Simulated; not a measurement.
# Calculated records

```xyz
5
Lattice="-1.620 3.347 3.958 1.620 -3.347 3.958 1.620 3.347 -3.958" Properties=species:S:1:pos:R:3 pbc="T T T" subject="NiAg2S2: relaxing a made-up structure" method="DFT, PBE, plane-wave PAW, files of the set soft_1, scalar-relativistic, ferromagnetic start, cell and ions relaxed at zero pressure; PAW set soft_1" program="unnamed code" settings="cutoff 420 eV, 9×9×9 k-mesh, Fermi-Dirac occupations, smearing width 0.05 eV, collinear spin, PAW set soft 1, starting moments 0 0 1 0 0 μB" cost="1 run, 98 s in all on 4 threads of Intel Xeon Platinum 8488C (Sapphire Rapids), shared host (the runs of this entry)" notes="The program’s warnings: seeded moment not kept." space_group_relaxed="Immm" conventional_cell="a = 3.240, b = 6.694, c = 7.916 Å; α = 90.0°, β = 90.0°, γ = 90.0°" volume_per_atom="17.17 Å³ (guess 18.39)" total_moment="0.00 μB in the cell of 5 atoms"
Ag    1.620    0.000    2.378
Ag    0.000    3.347    1.580
Ni    0.000    0.000    0.000
S     0.000    1.809    3.958
S     1.620    1.538    0.000
```

[Logs are printed without paths, hosts, clocks, repeated set-up lines and the standing remarks that a program may print on its own settings, such as how far it seeks lower states.]

[Hosts, paths, dates, database ids (printed as entryN), source tags and the programs' standing remarks are cut or masked in the printed files.]
